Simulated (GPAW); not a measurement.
Some values are withheld and marked by numbers in brackets.

1T-TaSSe monolayer in an electric field. The cell holds 3 atoms: 1 Se, 1 Ta and 1 S. Its edges and angles: a = 3.441 Å, b = 3.441 Å, c = 19.186 Å, α = 90.0°, β = 90.0°, γ = 120.0°. Vacuum lies along c. The calculation used GPAW, PAW setups; slab in vacuum (and 2 further levels or steps) in GPAW 26.7.0, with mode pw, cutoff 400 eV, PBE, k mesh (9, 9), fermi-dirac smearing, smearing width 0.05 eV, nbands 160, dipole on, probe 5.8 Å, vac 8 Å in one of its runs. The work function, upper and lower face is 5.111 and 4.733 eV. The dipole along the normal is -0.0214 e Å. The induced dipole per field is [1] and the out-of-plane polarisability per area, α/(ε0 A) is 5.22 Å. It took 10 runs, 11 min in all on 1 thread of Arm Neoverse V1, shared host (the runs of this entry). The relaxation of atoms and cell ran in a fully periodic cell without the dipole layer, so the atoms of this polar layer felt a small spurious field. The cell holds an odd number of electrons, so without spin polarisation it must come out metallic and without a moment, whatever its true state. The layer's cell and atoms come from the relaxation; spin-orbit coupling and temperature are left out.

**Question.** What are the withheld values?

[1] induced dipole per field (1T-TaSSe monolayer): 0.296 e Å per V/Å. The field induces 0.296 e Å per V/Å, a polarisable thickness α/(ε0 A) of 5.22 Å beside 3.19 Å between the outermost nuclei. A perfect conductor would give the distance between its two image planes; a dielectric of thickness t gives t(1 - 1/ε).

[Hosts, paths, dates, database ids (printed as entryN), source tags and the programs' standing remarks are cut or masked in the printed files.]
